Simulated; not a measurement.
# How the conductance of Ag/AlN/Ag changes with thickness, part 6 of 6

Wanted: T(E), the conductance and its decay constant for Ag/AlN/Ag. Both electrodes are Ag fcc(001); the barrier is AlN rock salt(001) (non-polar). In the first transport cell, after relaxation, the nearest pair of electrode and barrier is Ag–N at 2.61 Å, along the normal, at the lower face and Ag–N at 2.61 Å, along the normal, at the upper one. All share a net of side 2.878 Å, which strains the lower electrode by -1.9 % and the barrier by +0.0 %, against typed lattice constants near PBE's. The first steps treat the bulk electrodes alone.

PBE DFT, plane waves, PAW files (the session's first sound run).

So far. Step 9 (Conductance on a fine mesh, atomic planes in the …): G = 6.3e10 S/m² (1/G = 15.8 Ω µm²), 0.20 times the step before of this kind. The largest error estimate is 25 %, from the mesh across the current. In the worse lead the potential repeats within 21 meV, which the program lets pass. Step 11 (Fit against thickness): From the end points alone, β = ln(5.88e+13 / 6.34e+10) / 8.14 Å = 6.83 / 8.14 Å = 0.84 Å⁻¹.

**13. A repeat with changed settings, 20 atoms**

This step: PBE DFT, plane waves, PAW files; ballistic transmission by layer matching between semi-infinite leads; changed: total_charge = 6.

System of this step: Ag/AlN/Ag. The cell holds 20 atoms: 16 Ag, 2 N and 2 Al. Cell: a = 2.878 Å, b = 2.878 Å, c = 50.910 Å, α = 90.0°, β = 90.0°, γ = 90.0°. Regions: left electrode, 8 atoms (8 Ag); barrier, 4 atoms (2 N and 2 Al); right electrode, 8 atoms (8 Ag). Vacuum lies along c. The cell carries charge +6.

This run repeats an earlier one, its twin (the conductance run, 2 atomic planes between the electrodes), with one setting changed (total_charge; files written aside). The setting was drawn as a possible misstep, on purpose. Where the input is shown as a difference, that is against the step before, not the twin.

Input file input.yaml:

```yaml
crystal:
  lattice:
    - [2.878, 0.0, 0.0]
    - [0.0, 2.878, 0.0]
    - [0.0, 0.0, 50.9099074126]
  atoms:
    - { symbol: Ag, position: [0.5, 0.5, 0.1374977947] }
    - { symbol: Ag, position: [0.0, 0.0, 0.1791685657] }
    - { symbol: Ag, position: [0.5, 0.5, 0.2208393367] }
    - { symbol: Ag, position: [0.0, 0.0, 0.2625101077] }
    - { symbol: Ag, position: [0.5, 0.5, 0.3041808787] }
    - { symbol: Ag, position: [0.0, 0.0, 0.3458516497] }
    - { symbol: Ag, position: [0.5, 0.5, 0.3875224207] }
    - { symbol: Ag, position: [0.0, 0.0, 0.4283644874] }
    - { symbol: "N", position: [0.0, 0.0, 0.479683683] }
    - { symbol: Al, position: [0.5, 0.5, 0.4798639899] }
    - { symbol: "N", position: [0.5, 0.5, 0.5203162792] }
    - { symbol: Al, position: [0.0, 0.0, 0.5201359583] }
    - { symbol: Ag, position: [0.5, 0.5, 0.5716355122] }
    - { symbol: Ag, position: [0.0, 0.0, 0.6124775793] }
    - { symbol: Ag, position: [0.5, 0.5, 0.6541483503] }
    - { symbol: Ag, position: [0.0, 0.0, 0.6958191213] }
    - { symbol: Ag, position: [0.5, 0.5, 0.7374898923] }
    - { symbol: Ag, position: [0.0, 0.0, 0.7791606633] }
    - { symbol: Ag, position: [0.5, 0.5, 0.8208314343] }
    - { symbol: Ag, position: [0.0, 0.0, 0.8625022053] }
kpoints:
  mp_grid: { grid: [10, 10, 1] }
scf:
  occupations: { method: fermi_dirac, width: 0.1 }
  max_iter: 150
hamiltonian:
  xc: pbe
output:
  transmission:
    kmesh: [28, 28]
    e_range: [-0.26, 0.27]
    de: 0.0375
    leads: [[3, 4], [16, 17]]
total_charge: 6
```

Launch:

```sh
> dft run input.yaml --threads 4 --pin off --max-ram 10240MiB --backend cpu --events-out ev --progress --plain --runs-dir out
```

Numbers of over 12 decimals in the logs are rounded to 6 here.

The log of the run:

```text
Warning: the atoms were moved onto the symmetric positions of the space group found under crystal.symmetry.tolerance 1.0e-5 (fractional; no operation is sought that the atoms, as they stand in a round, miss by more than twice it, and no atom is moved by as much as it), and the run uses the moved positions. Before a round's move an operation carried an atom to 2.18e-6 Å from where it should land, the largest such dist [...]
Engine: dft, aarch64-unknown-linux-gnu
Pseudopotentials: kind: paw
Pseudopotential: Ag, paw, valence charge 19, recommended cutoff 420 eV (normal), Ag.paw
Pseudopotential: N, paw, valence charge 5, recommended cutoff 420 eV (normal), N.paw
Pseudopotential: Al, paw, valence charge 3, recommended cutoff 420 eV (normal), Al.paw
Functional definition: PBE
  parameter kappa = 0.804
  parameter beta = 0.066725
  exchange = pbe_x(kappa = kappa, mu = beta*pi^2/3)
  correlation = pbe_c(beta = beta)
Crystal: 20 atoms, lattice volume = 421.681 Å³
Basis set: ecut = 420 eV, 8239 PW (Γ)
Bands: 189, of which v1, the nominal top of the filled ones, is band 157 counted from 1 (156 counted from 0)
Symmetry: 16 space group operations
Space group: P4/nmm (ITA 129), of the structure as read, at distance tolerance 7.5e-5 Å
k-points: 21 of 100
Non-local potential: Ag, projectors of the file, l = 0: 3, l = 1: 2, l = 2: 2, l = 3: 1
Non-local potential: N, projectors of the file, l = 0: 2, l = 1: 2, l = 2: 1
Non-local potential: Al, projectors of the file, l = 0: 2, l = 1: 2, l = 2: 1
PAW form: soft (Blöchl's): semilocal exchange-correlation on the pseudo side does not see the compensation charge
PAW one-centre angular grid: Ag, 590 points (default); XC on 64 Gauss nodes
PAW one-centre angular grid: N, 110 points (default); XC on 64 Gauss nodes
PAW one-centre angular grid: Al, 110 points (default); XC on 64 Gauss nodes
Initial density: superposition of atomic densities (neutral atoms scaled as one to the charged cell's electrons: chi_scale 0, normalization atom), corrected by the library's trained network
Initial wavefunctions: pseudopotential atomic-orbital guess
Functional: x = pbe(κ = 0.804, μ = 0.219515), c = pbe(β = 0.066725)
SCF iter   1: F=—  HF=-126533.881981 eV  |F-HF|=—  |Δ(HF+E_count)|=         —  Δρ=8.67e-1  dr2=2.90e5  ethr=1.77e-3  ⟨swp⟩=49.3  Hψ=81341  notcnv=0  defer=457
preconditioner: auto → LDOS  [metal: Δε(μ)=0.086 eV  Ē_g=19.485 eV  σ=0.100 eV  W_gap=0.21  n_scr=134 (ndim 8)  ℏωp=26.5 eV  f_vac=0.222  D(μ)=6.24/eV (n_scr^D=26)  β→1.0]
SCF iter   2: F=—  HF=-1058112.251865 eV  |F-HF|=—  |Δ(HF+E_count)|=    9.32e5  Δρ=3.30e0  dr2=4.22e6  ethr=1.77e-3  ⟨swp⟩=46.0  Hψ=262077  notcnv=3365  defer=604  recentre
SCF iter   3: F=—  HF=-216846.188483 eV  |F-HF|=—  |Δ(HF+E_count)|=    8.41e5  Δρ=2.22e0  dr2=1.55e6  ethr=1.77e-3  ⟨swp⟩=46.0  Hψ=211326  notcnv=2875  defer=673
SCF iter   4: F=—  HF=-149128.988493 eV  |F-HF|=—  |Δ(HF+E_count)|=    6.77e4  Δρ=1.71e0  dr2=4.37e5  ethr=1.77e-3  ⟨swp⟩=45.6  Hψ=187447  notcnv=16  defer=663
SCF iter   5: F=—  HF=-149628.208099 eV  |F-HF|=—  |Δ(HF+E_count)|=    4.99e2  Δρ=1.91e0  dr2=1.43e6  ethr=1.77e-3  ⟨swp⟩=38.7  Hψ=155529  notcnv=1  defer=616  recentre
SCF iter   6: F=—  HF=-124636.273112 eV  |F-HF|=—  |Δ(HF+E_count)|=    2.50e4  Δρ=5.10e-1  dr2=2.38e4  ethr=1.77e-3  ⟨swp⟩=44.9  Hψ=208758  notcnv=23  defer=566
SCF iter   7: F=—  HF=-124158.893341 eV  |F-HF|=—  |Δ(HF+E_count)|=    4.77e2  Δρ=4.83e-1  dr2=2.77e4  ethr=1.77e-3  ⟨swp⟩=37.9  Hψ=68686  notcnv=0  defer=461
SCF iter   8: F=—  HF=-124452.078196 eV  |F-HF|=—  |Δ(HF+E_count)|=    2.93e2  Δρ=5.62e-1  dr2=1.55e4  ethr=1.77e-3  ⟨swp⟩=23.6  Hψ=43901  notcnv=0  defer=519
SCF iter   9: F=—  HF=-125702.975155 eV  |F-HF|=—  |Δ(HF+E_count)|=    1.25e3  Δρ=6.43e-1  dr2=1.55e5  ethr=1.77e-3  ⟨swp⟩=39.7  Hψ=77771  notcnv=0  defer=611  recentre
SCF iter  10: F=—  HF=-124005.181640 eV  |F-HF|=—  |Δ(HF+E_count)|=    1.70e3  Δρ=4.66e-1  dr2=1.77e4  ethr=1.77e-3  ⟨swp⟩=31.0  Hψ=84322  notcnv=0  defer=558
[...]
SCF iter  26: F=—  HF=-123335.568150 eV  |F-HF|=—  |Δ(HF+E_count)|=   2.26e-1  Δρ=2.41e-3  dr2=3.68e-1  ethr=1.77e-3  ⟨swp⟩=4.0  Hψ=5432  notcnv=0  defer=413
SCF iter  27: F=—  HF=-123335.583103 eV  |F-HF|=—  |Δ(HF+E_count)|=   1.50e-2  Δρ=2.25e-3  dr2=4.50e-2  ethr=1.17e-4  ⟨swp⟩=4.0  Hψ=8026  notcnv=0  defer=409
[...]
SCF iter  31: F=—  HF=-123335.579151 eV  |F-HF|=—  |Δ(HF+E_count)|=   1.99e-4  Δρ=1.91e-4  dr2=1.44e-4  ethr=8.12e-7  ⟨swp⟩=3.2  Hψ=8211  notcnv=0  defer=406
SCF iter  32: F=—  HF=-123335.579117 eV  |F-HF|=—  |Δ(HF+E_count)|=   3.39e-5  Δρ=9.09e-5  dr2=5.16e-5  ethr=4.57e-8  ⟨swp⟩=4.0  Hψ=9458  notcnv=0  defer=406
SCF iter  33: F=—  HF=-123335.578608 eV  |F-HF|=—  |Δ(HF+E_count)|=   5.10e-4  Δρ=1.62e-5  dr2=1.85e-6  ethr=1.64e-8  ⟨swp⟩=3.2  Hψ=8205  notcnv=0  defer=406
SCF iter  34: F=—  HF=-123335.578608 eV  |F-HF|=—  |Δ(HF+E_count)|=   2.58e-7  Δρ=5.40e-6  dr2=1.40e-7  ethr=5.89e-10  ⟨swp⟩=4.0  Hψ=9724  notcnv=0  defer=406
SCF iter  35: F=-123335.578608 eV  HF=-123335.578608 eV  |F-HF|=6.81e-8  |Δ(HF+E_count)|=   5.44e-9  Δρ=4.21e-6  dr2=7.25e-8  ethr=3.18e-11  ⟨swp⟩=34.3  Hψ=37147  notcnv=0
SCF 1 converged in 35 iterations: F = -123335.578608 eV  dr2 = 7.25e-8
[...]
transmission: 408 of 4080 steps passed
transmission: 816 of 4080 steps passed
[...]
transmission: 4080 of 4080 steps passed
```

Run time: 10 min. Hardware: 4 threads of Arm Neoverse V2, shared host; peak memory 8.8 GiB.

The run was cut off at the time limit after its SCF cycle had converged; no result of it is taken.

The fault put into the input: a charge that the system can't hold (total_charge = 6).

**14. Summary of results**

- 1/G at 7.29 Å gap: 0.0170 Ω um²
- 1/G at 15.4 Å gap: 15.8 Ω um²
- decay constant β: 0.85 Å⁻¹

**Reading.** A fit of ln G against d gives β = 0.85 Å⁻¹, and step by step the slopes are 0.79, 0.90, 0.88 and 0.79 Å⁻¹. They agree within a fifth, so G falls as one exponential, by a factor of ten every 2.7 Å. At the Fermi level the layers of the barrier in the wide-window run (4 planes) hold from 0.015 to 0.082 states an eV and atom. A semilocal functional narrows gaps, which tends to make the decay too slow. The program's largest error estimate on these conductances is 25 %, from the mesh across the current, in the run that gave 6.3e10 S/m². No spin-orbit coupling, phonons, disorder or image charges enter; the interfaces are ordered, one cell wide and lattice-matched by strain. Semilocal gaps are too small, which can bring a band edge of the barrier nearer to the Fermi level than it is.

[Logs are printed without paths, hosts, clocks, repeated set-up lines and the standing remarks that a program may print on its own settings, such as how far it seeks lower states.]

[Hosts, paths, dates, database ids (printed as entryN), source tags and the programs' standing remarks are cut or masked in the printed files.]
